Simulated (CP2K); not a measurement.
## Near-edge X-ray absorption of cyclopentane by TDDFT

Where do the core excitations of cyclopentane lie (C K edge), and which settings decide that?

Method: linear-response TDDFT with core-valence separation, all-electron GAPW, in CP2K 2026.2.

## (1) Starting point

Bond lengths: C1–C2 1.521 Å, C2–C3 1.528 Å, C3–C4 1.528 Å, C1–C5 1.519 Å, C4–C5 1.521 Å, C1–H6 1.096 Å, C1–H7 1.094 Å, C2–H8 1.094 Å, C2–H9 1.097 Å, C3–H10 1.095 Å, C3–H11 1.095 Å, C4–H12 1.097 Å, C4–H13 1.094 Å, C5–H14 1.096 Å. Angles: C1–C2–C3 105.4°, C1–C2–H8 112.1°, C1–C2–H9 109.9°, C3–C2–H8 112.2°, C3–C2–H9 109.6°, H8–C2–H9 107.6°, C2–C1–C5 103.2°, C2–C1–H6 110.2°, C2–C1–H7 112.4°, C5–C1–H6 110.3°, C5–C1–H7 112.5°, H6–C1–H7 108.3°, C2–C3–C4 106.3°, C2–C3–H10 111.2°.

## (2) Relaxing the start structure

The start structure is a rough guess, built from the bonding pattern.

Input file run.inp:

```
&GLOBAL
  PROJECT mol
  RUN_TYPE GEO_OPT
  PRINT_LEVEL LOW
  PREFERRED_DIAG_LIBRARY SCALAPACK
&END GLOBAL
&MOTION
  &GEO_OPT
    OPTIMIZER BFGS
    MAX_ITER 60
    MAX_FORCE 6.0E-4
    MAX_DR 6.0E-3
    RMS_DR 3.0E-3
  &END GEO_OPT
&END MOTION
&FORCE_EVAL
  &DFT
    BASIS_SET_FILE_NAME BASIS_MOLOPT_UZH
    POTENTIAL_FILE_NAME POTENTIAL_UZH
    CHARGE 0
    &MGRID
      CUTOFF 320
      REL_CUTOFF 40
    &END MGRID
    &SCF
      EPS_SCF 1.0E-6
      MAX_SCF 60
    &END SCF
    &XC
      &XC_FUNCTIONAL PBE
      &END XC_FUNCTIONAL
    &END XC
  &END DFT
  &SUBSYS
    &CELL
      ABC 11 11 11
      PERIODIC XYZ
    &END CELL
    &TOPOLOGY
      &CENTER_COORDINATES
      &END CENTER_COORDINATES
    &END TOPOLOGY
    &COORD
      C     0.445500    0.848400    0.838400
      C     1.261100   -0.181300    0.071700
      C     0.236600   -1.139800   -0.533200
      C    -1.126300   -0.467800   -0.375300
      C    -0.823200    0.971300    0.012900
      H     0.211000    0.474100    1.841900
      H     0.971100    1.801900    0.942100
      H     1.982000   -0.697100    0.713100
      H     1.823300    0.310300   -0.731300
      H     0.247400   -2.107000   -0.019100
      H     0.465700   -1.327800   -1.587800
      H    -1.688300   -0.960500    0.427100
      H    -1.727100   -0.531100   -1.287600
      H    -0.636000    1.573500   -0.884000
      H    -1.642600    1.432800    0.571100
    &END COORD
    &KIND C
      BASIS_SET TZV2P-MOLOPT-PBE-GTH-q4
      POTENTIAL GTH-PBE-q4
    &END KIND
    &KIND H
      BASIS_SET TZV2P-MOLOPT-PBE-GTH-q1
      POTENTIAL GTH-PBE-q1
    &END KIND
  &END SUBSYS
&END FORCE_EVAL
```

Started as:

```
$ OMP_NUM_THREADS=2 cp2k.psmp -i run.inp -o run.out
```

Numbers of over 12 decimals in the logs are rounded to 6 here.

The program printed:

```text
 [... set-up and first SCF ...]
    13 DIIS/Diag.  0.29E-06    0.8     0.00000061       -34.3970025531 -1.66E-12
  *** SCF run converged in    13 steps ***
  Electronic density on regular grids:        -30.0000000000       -0.0000000000
  Core density on regular grids:               29.9999999976       -0.0000000024
  Total charge density on r-space grids:       -0.0000000024
  Total charge density g-space grids:          -0.0000000024
  Overlap energy of the core charge distribution:               2.84395e-06
[...]
Total charge density on r-space grids:       -0.0000000023
  Total charge density g-space grids:          -0.0000000023
  Overlap energy of the core charge distribution:               2.52851e-06
  Self energy of the core charge distribution:                -80.721615
  Core Hamiltonian energy:                                     25.964195
  Hartree energy:                                              32.727142
  Exchange-correlation energy:                                -12.368519
  Total energy:                                               -34.398794
 ENERGY| Total FORCE_EVAL ( QS ) energy [hartree]            -34.398794
```

Elapsed: 58 s, on 2 threads of Arm Neoverse V1, shared host; peak memory 0.74 GiB.

The optimisation converged. Bond lengths (Å): C1–C2 1.540, C1–C5 1.536, C2–C3 1.555, C3–C4 1.555, C4–C5 1.540, C–H 1.098 to 1.102.

## (3) C K edge, PBEh(45%), aug-cc-pVDZ

One atom of each bonding pattern is excited: C1 (bonded to 2 C and 2 H), counted 2 times. In this conformer some atoms with the same bonds differ in their surroundings; their lines aren't computed.

Input file run.inp:

```
&GLOBAL
  PROJECT mol
  RUN_TYPE ENERGY
  PRINT_LEVEL LOW
  PREFERRED_DIAG_LIBRARY SCALAPACK
&END GLOBAL
&FORCE_EVAL
  &DFT
    BASIS_SET_FILE_NAME EMSL_BASIS_SETS
    POTENTIAL_FILE_NAME POTENTIAL
    AUTO_BASIS RI_XAS MEDIUM
    CHARGE 0
    &MGRID
      CUTOFF 300
      REL_CUTOFF 50
      NGRIDS 5
    &END MGRID
    &QS
      METHOD GAPW
    &END QS
    &POISSON
      PERIODIC NONE
      PSOLVER WAVELET
    &END POISSON
    &SCF
      SCF_GUESS ATOMIC
      EPS_SCF 1.0E-07
      MAX_SCF 60
    &END SCF
    &XC
      &XC_FUNCTIONAL
        &HYB_GGA_XC_PBEH
          _BETA 0.45
        &END HYB_GGA_XC_PBEH
      &END XC_FUNCTIONAL
      &HF
        FRACTION 0.45
        &MEMORY
          MAX_MEMORY 6000
        &END MEMORY
      &END HF
    &END XC
    &XAS_TDP
      &DONOR_STATES
        DEFINE_EXCITED BY_INDEX
        ATOM_LIST 1
        STATE_TYPES 1s
        N_SEARCH 5
        LOCALIZE
      &END DONOR_STATES
      TAMM_DANCOFF T
      N_EXCITED 30
      GRID C 150 200
      &KERNEL
        RI_REGION 3
        &XC_FUNCTIONAL
          &HYB_GGA_XC_PBEH
            _BETA 0.45
          &END HYB_GGA_XC_PBEH
        &END XC_FUNCTIONAL
        &EXACT_EXCHANGE
          FRACTION 0.45
        &END EXACT_EXCHANGE
      &END KERNEL
    &END XAS_TDP
    &LOCALIZE
    &END LOCALIZE
  &END DFT
  &SUBSYS
    &CELL
      ABC 12 12 12
      PERIODIC NONE
    &END CELL
    &TOPOLOGY
      &CENTER_COORDINATES
      &END CENTER_COORDINATES
    &END TOPOLOGY
    &COORD
      C     0.452924    0.861134    0.845378
      C     1.281308   -0.182245    0.072029
      C     0.240640   -1.160666   -0.542252
      C    -1.145068   -0.475050   -0.380170
      C    -0.835214    0.980574    0.017639
      H     0.212527    0.486045    1.853021
      H     0.980393    1.816766    0.970460
      H     2.015609   -0.694392    0.707907
      H     1.847732    0.317104   -0.727899
      H     0.256981   -2.134035   -0.034165
      H     0.467251   -1.358675   -1.598530
      H    -1.715619   -0.961799    0.424518
      H    -1.757795   -0.542743   -1.288892
      H    -0.641606    1.587854   -0.881304
      H    -1.660063    1.460130    0.562260
    &END COORD
    &KIND C
      BASIS_SET aug-cc-pVDZ
      POTENTIAL ALL
    &END KIND
    &KIND H
      BASIS_SET aug-cc-pVDZ
      POTENTIAL ALL
    &END KIND
  &END SUBSYS
&END FORCE_EVAL
```

The program printed:

```text
[banner, memory and clock lines left out]
 [... set-up lines ...]
 [... banner ...]
 TOTAL NUMBERS AND MAXIMUM NUMBERS
  Total number of            - Atomic kinds:                                   2
                             - Atoms:                                         15
                             - Shell sets:                                    90
                             - Shells:                                        95
                             - Primitive Cartesian functions:                155
                             - Cartesian basis functions:                    215
                             - Spherical basis functions:                    205
  Maximum angular momentum of the orbital basis functions:                     2
 SCF PARAMETERS         Density guess:                                    ATOMIC
                        max_scf:                                              60
                        max_scf_history:                                       0
                        max_diis:                                              4
                        eps_scf:                                        1.00E-07
                        eps_scf_history:                                0.00E+00
                        eps_diis:                                       1.00E-01
                        eps_eigval:                                     1.00E-05
                        level_shift [a.u.]:                             0.000000
                        Mixing method:                           DIRECT_P_MIXING
                        No outer SCF
 Extrapolation method: initial_guess
 Number of electrons:                                                         40
 Number of occupied orbitals:                                                 20
 Number of molecular orbitals:                                                20
 Number of orbital functions:                                                205
 Number of independent orbital functions:                                    205
 SCF WAVEFUNCTION OPTIMIZATION
  Step     Update method      Time    Convergence         Total energy    Change
     1 P_Mix/Diag. 0.40E+00   19.7     1.18576412      -197.9121662191 -1.98E+02
     2 P_Mix/Diag. 0.40E+00    3.5     0.49770164      -197.0587376044  8.53E-01
     3 P_Mix/Diag. 0.40E+00    3.5     0.27138251      -196.6941832810  3.65E-01
     4 P_Mix/Diag. 0.40E+00    3.5     0.15522571      -196.5318556112  1.62E-01
     5 P_Mix/Diag. 0.40E+00    3.5     0.08839183      -196.4553300752  7.65E-02
     6 DIIS/Diag.  0.35E-02    3.5     0.05440059      -196.4171243278  3.82E-02
     7 DIIS/Diag.  0.22E-03    3.5     0.00365245      -196.3711788053  4.59E-02
     8 DIIS/Diag.  0.55E-04    3.5     0.00021181      -196.3711792911 -4.86E-07
     9 DIIS/Diag.  0.64E-04    3.5     0.00009924      -196.3711792990 -7.88E-09
    10 DIIS/Diag.  0.12E-04    3.5     0.00002527      -196.3711793051 -6.12E-09
    11 DIIS/Diag.  0.24E-05    3.6     0.00000312      -196.3711793058 -7.40E-10
    12 DIIS/Diag.  0.79E-06    3.5     0.00000046      -196.3711793058 -1.70E-11
    13 DIIS/Diag.  0.16E-06    3.5     0.00000012      -196.3711793058 -7.67E-13
    14 DIIS/Diag.  0.36E-07    3.5     0.00000003      -196.3711793058 -1.99E-13
  *** SCF run converged in    14 steps ***
  Electronic density on regular grids:        -30.6090025474        9.3909974526
  Core density on regular grids:               40.0000000000       -0.0000000000
  Hard and soft densities (Lebedev):         -220.8041819814     -211.4131842500
  Total Rho_soft + Rho1_hard - Rho1_soft      -40.0000002788
  Total charge density (r-space):              -0.0000002788
  Total Rho_soft + Rho0_soft (g-space):        -0.0000003475
  Overlap energy of the core charge distribution:               7.0903e-06
  Self energy of the core charge distribution:               -159.668473
  Core Hamiltonian energy:                                    -31.626383
  Hartree energy:                                              65.046962
  Exchange-correlation energy:                                 -7.540011
  Hartree-Fock Exchange energy:                               -13.276112
  GAPW| Exc from hard and soft atomic rho1:                    -9.885777
  GAPW| local Eh = 1 center integrals:                        -39.421392
  Total energy:                                              -196.371179
  !===========================================================================!
  !                              XAS TDP                                      !
  !    Starting TDDFPT driven X-rays absorption spectroscopy calculations     !
  !===========================================================================!
  # Create and initialize the XAS_TDP environment
 LOCALIZE| The spread relative to a set of orbitals is computed
 LOCALIZE| Orbitals to be localized: Those with index between          1 and        5
 LOCALIZE| Spread defined by the Berry phase operator
 LOCALIZE| Optimal unitary transformation generated by Jacobi algorithm
  XAS_TDP| Reference calculation: Restricted Closed-Shell Kohn-Sham
  XAS_TDP| Tamm-Dancoff Approximation (TDA): On
  XAS_TDP| Transition Dipole Representation: VELOCITY
  XAS_TDP| EPS_PGF_XAS: 1.0E-05 (= EPS_PGF_ORB)
  XAS_TDP| EPS_FILTER: 1.0E-10
  XAS_TDP| Radial Grid(s) Info: Kind,  na,  nr
                                   C, 150, 200
  XAS_TDP| RI Region's Radius:  3.00 Ang
  XAS_TDP| XC Kernel Functional(s) used for the kernel:
 [... set-up lines ...]
  XAS_TDP| Exact Exchange Kernel: Yes
  EXACT_EXCHANGE| Scale: 0.450
  EXACT_EXCHANGE| Potential : Coulomb
  EXACT_EXCHANGE| EPS_SCREENING: 1.0E-08
  XAS_TDP| Overlap matrix occupation:  1.00
  # Localizing core orbitals for better identification
    Spread Functional     sum_in -w_i ln(|z_in|^2)    sum_in w_i(1-|z_in|^2)
                          sum_in w_i(1-|z_in|^2)/n
    Initial Spread (Berry) :                27.1280508377       24.7422530741
                                             4.9484506148
    Localization by iterative Jacobi rotation
    Localization  for spin   1 converged in      4 iterations
    Spread Functional     sum_in -w_i ln(|z_in|^2)    sum_in w_i(1-|z_in|^2)
                          sum_in w_i(1-|z_in|^2)/n
    Total Spread (Berry) :                   0.4920137881        0.4913948199
                                             0.0982789640
  # Diagonalize localized MOs wrt the KS matrix in the subspace of each excited
    atom for better donor state identification.
  # Assign the relevant subset of the    5  lowest energy MOs to excited atoms
                    Associated    Associated        Distance to   MO spread (Ang^2)
  Spin  MO index    atom index     atom kind    MO center (Ang)   -w_i ln(|z_ij|^2)
     1         4             1             C          3.997E-06           2.756E-02
  # Integrating the xc kernel on the atomic grids ...
      Excited atom, natoms in RI_REGION:
                 1                   12
  # Computing the RI 3-center Coulomb integrals ...
  # Computing the RI 3-center Exchange integrals for batch    1(/   1) of 1 atoms of kind: C
  # Start of calculations for donor state of type 1s for atom   1 of kind C
    The following localized MO(s) have been associated with the donor state(s)
    based on the overlap with the components of a minimal STO basis:
                                             Spin   MO index     overlap(sum)
                                                1          4          0.99083
    The next best overlap for spin 1 is 0.00000 for MO with index    1
    Mulliken population analysis retricted to the associated MO(s) yields:
                                                  Spin  MO index     charge
                                                     1         4      0.991
    Calculations done:
    First singlet XAS excitation energy (eV):                283.590896
  !===========================================================================!
  !     End of TDDFPT driven X-rays absorption spectroscopy calculations      !
  !===========================================================================!
 ENERGY| Total FORCE_EVAL ( QS ) energy [hartree]           -196.371179
```

Elapsed: 72 s, on 2 threads; peak memory 2.1 GiB.

205 basis functions. The leading line of an atom is its first one with 35 % of the strongest within 2.5 eV of its lowest line over the strength cut. The first lines with a strength over 0.0015, states within 0.01 eV together:

```
                               atom  energy (eV)  states  strength, one atom
C1 (bonded to 2 C and 2 H), 2 alike       283.59       1              0.0081
                                          284.05       1              0.0152
                                          284.63       1              0.0022
                                          284.67       1              0.0016
                                          285.23       1              0.0057
                                          286.29       1              0.0090
                                          286.35       1              0.0213
```

On this uncorrected scale the thresholds (GW2X ionisation energy less its shift, from the run below) lie at C1 285.5 eV; lines above them are discretised continuum.

Broadened with Gaussians of full width 0.5 eV, alike atoms added (oscillator strength per eV; rows of zeros left out):

```
E (eV)    sum
283.00  0.001
283.25  0.008
283.50  0.030
283.75  0.044
284.00  0.060
284.25  0.039
284.50  0.017
284.75  0.015
285.00  0.016
285.25  0.026
285.50  0.018
285.75  0.009
286.00  0.038
286.25  0.128
286.50  0.153
286.75  0.114
287.00  0.069
287.25  0.029
287.50  0.030
287.75  0.048
288.00  0.047
288.25  0.025
288.50  0.009
288.75  0.017
```

## (4) GW2X correction, C K edge

Changed: GW2X switched on. The orbitals of the earlier run with this functional and basis are copied in, so most of the SCF is skipped.

Edit run.inp of step 3 so:

```diff
@@ -25,3 +25,3 @@
     &SCF
-      SCF_GUESS ATOMIC
+      SCF_GUESS RESTART
       EPS_SCF 1.0E-07
@@ -64,2 +64,4 @@
       &END KERNEL
+      &GW2X
+      &END GW2X
     &END XAS_TDP
```

The program printed:

```text
 [... SCF ...]
 Total energy:                                              -196.371179
 [...]
  # Start of calculations for donor state of type 1s for atom   1 of kind C
    The following localized MO(s) have been associated with the donor state(s)
    based on the overlap with the components of a minimal STO basis:
                                             Spin   MO index     overlap(sum)
                                                1          4          0.99083
    The next best overlap for spin 1 is 0.00000 for MO with index    1
    Mulliken population analysis retricted to the associated MO(s) yields:
                                                  Spin  MO index     charge
                                                     1         4      0.991
    - GW2X correction for donor MO with spin  1 and MO index    4:
                             iteration                convergence (eV)
                                     1                       11.665351
                                     2                        1.485473
                                     3                        0.011439
                                     4                        0.000001
      Final GW2X shift for this donor MO (eV):   5.927083
    Calculations done:
    First singlet XAS excitation energy (eV):                289.517979
    Ionization potentials for XPS (GW2X):                    291.438794
  !===========================================================================!
  !     End of TDDFPT driven X-rays absorption spectroscopy calculations      !
  !===========================================================================!
 ENERGY| Total FORCE_EVAL ( QS ) energy [hartree]           -195.171750
```

Wall time 29 s (2 threads); peak memory 2.1 GiB.

The closing ENERGY line (-195.172 Ha) differs from the SCF total energy (-196.371 Ha); it is printed after the GW2X step and isn't used here.

Against PBEh(45%) in aug-cc-pVDZ, the leading line moves by +5.93 eV, to 289.52 eV.

```
atom  GW2X shift (eV)  core ionisation energy (eV)  leading line (eV)  term value (eV)
  C1             5.93                       291.44             289.52             1.92
```

## (5) Another functional, C K edge

Changed: functional from PBEh(45%) to BHandHLYP.

Edit run.inp of step 3 so:

```diff
@@ -31,8 +31,7 @@
       &XC_FUNCTIONAL
-        &HYB_GGA_XC_PBEH
-          _BETA 0.45
-        &END HYB_GGA_XC_PBEH
+        &HYB_GGA_XC_BHANDHLYP
+        &END HYB_GGA_XC_BHANDHLYP
       &END XC_FUNCTIONAL
       &HF
-        FRACTION 0.45
+        FRACTION 0.5
         &MEMORY
@@ -56,8 +55,7 @@
         &XC_FUNCTIONAL
-          &HYB_GGA_XC_PBEH
-            _BETA 0.45
-          &END HYB_GGA_XC_PBEH
+          &HYB_GGA_XC_BHANDHLYP
+          &END HYB_GGA_XC_BHANDHLYP
         &END XC_FUNCTIONAL
         &EXACT_EXCHANGE
-          FRACTION 0.45
+          FRACTION 0.5
         &END EXACT_EXCHANGE
```

The program printed:

```text
 [... SCF ...]
 Total energy:                                              -196.441632
 [...]
  # Start of calculations for donor state of type 1s for atom   1 of kind C
    The following localized MO(s) have been associated with the donor state(s)
    based on the overlap with the components of a minimal STO basis:
                                             Spin   MO index     overlap(sum)
                                                1          1          0.99061
    The next best overlap for spin 1 is 0.00000 for MO with index    1
    Mulliken population analysis retricted to the associated MO(s) yields:
                                                  Spin  MO index     charge
                                                     1         1      0.990
    Calculations done:
    First singlet XAS excitation energy (eV):                285.626688
  !===========================================================================!
  !     End of TDDFPT driven X-rays absorption spectroscopy calculations      !
  !===========================================================================!
 ENERGY| Total FORCE_EVAL ( QS ) energy [hartree]           -196.441632
```

It took 76 s on 2 threads; peak memory 2 GiB.

Against PBEh(45%) in aug-cc-pVDZ, the leading line moves by +2.04 eV, to 285.63 eV; the strength of C1's goes from 0.0081 to 0.0101.

(Continued in part 2 of 2.)

[Banner, clock and machine lines of the logs are left out without a mark of their own.]

[Logs are printed without paths, hosts, clocks, repeated set-up lines and the standing remarks that a program may print on its own settings, such as how far it seeks lower states.]

[Hosts, paths, dates, database ids (printed as entryN), source tags and the programs' standing remarks are cut or masked in the printed files.]
